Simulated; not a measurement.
# 2H-WSe2 bilayer, 2H (AA'): gap against applied field, fitted and tested on a withheld row

System: 2H-WSe2 bilayer, 2H (AA'), 4 Se and 2 W in the cell. Cell as run: a = 3.282, b = 3.282, c = 27.772 Å, angles 90.0, 90.0, 120.0°, 6 atoms. From the study “2H-WSe2 bilayer (2H stacking) in a perpendicular field”.

Method: plane-wave DFT, PBE-D3(BJ), built-in PAW; response to a field along the normal, atoms held. The program's warnings: xc potential rough in thin density. Semilocal functionals give gaps that are too small, and excitons are not included. Spin-orbit coupling is left out, which matters for the bands of elements this heavy.

The smaller of the gaps on the path and on the k-mesh, counted as 0 under 0.03 eV.

The table, with one value held back:

```tsv
applied field (V/Å)	gap (eV)
-0.4	1.2050
-0.3	1.2349
-0.2	1.2571
-0.1	?
-0.05	1.2743
0	1.2755
0.05	1.2743
0.1	1.2709
0.2	1.2571
0.3	1.2349
0.4	1.2050
```

**Question.** Choose a law, fit it, and give the withheld gap (applied field = -0.1 V/Å).

**Law.** A field shifts band edges to first order where they sit on different layers and to second order through mixing, so the gap is fitted as a parabola in the field. In symbols, E_g = c0 + c1 F + c2 F², with gap in eV.

**Fit.** Least squares on 10 rows gives c0 = 1.27513, c1 = 3.0323e-5 and c2 = -0.440806.

```tsv
applied field (V/Å)	computed	fit	computed − fit
-0.4	1.2050	1.20459	0.00041
-0.3	1.2349	1.23545	-0.00055
-0.2	1.2571	1.25749	-0.00039
-0.05	1.2743	1.27403	0.00027
0	1.2755	1.27513	0.00037
0.05	1.2743	1.27403	0.00027
0.1	1.2709	1.27072	0.00018
0.2	1.2571	1.25750	-0.00040
0.3	1.2349	1.23547	-0.00057
0.4	1.2050	1.20461	0.00039
```

The linear term is 3.0e-5 eV per V/Å and the quadratic one -0.441 eV per (V/Å)².

**Prediction.** At applied field = -0.1 V/Å the law predicts 1.27072 eV. The computed value is 1.2709 eV, 0.00018 above the prediction (under 0.1 % of it). The row lies between fitted rows, so this is an interpolation. The miss is smaller than the rms residual of the fit, 0.00040.

Measured cost of this study's runs, whether or not they are used above (PBE-D3(BJ), WSe2, 6 atoms, k-mesh 18×18×1, cutoff 420 eV), all on 4 threads of Intel Xeon at 2.70GHz, shared host:

| run | runs | wall time |
| --- | --- | --- |
| SCF, bands and DOS | 1 | 25 s |
| SCF and bands | 10 | 26 to 32 s each |

[Logs are printed without paths, hosts, clocks, repeated set-up lines and the standing remarks that a program may print on its own settings, such as how far it seeks lower states.]

[Hosts, paths, dates, database ids (printed as entryN), source tags and the programs' standing remarks are cut or masked in the printed files.]

[Maps of the electrostatic potential energy from the program leave out the sawtooth potential of an applied field or a dipole correction, so their vacuum need not be flat; planar profiles and work functions include it.]
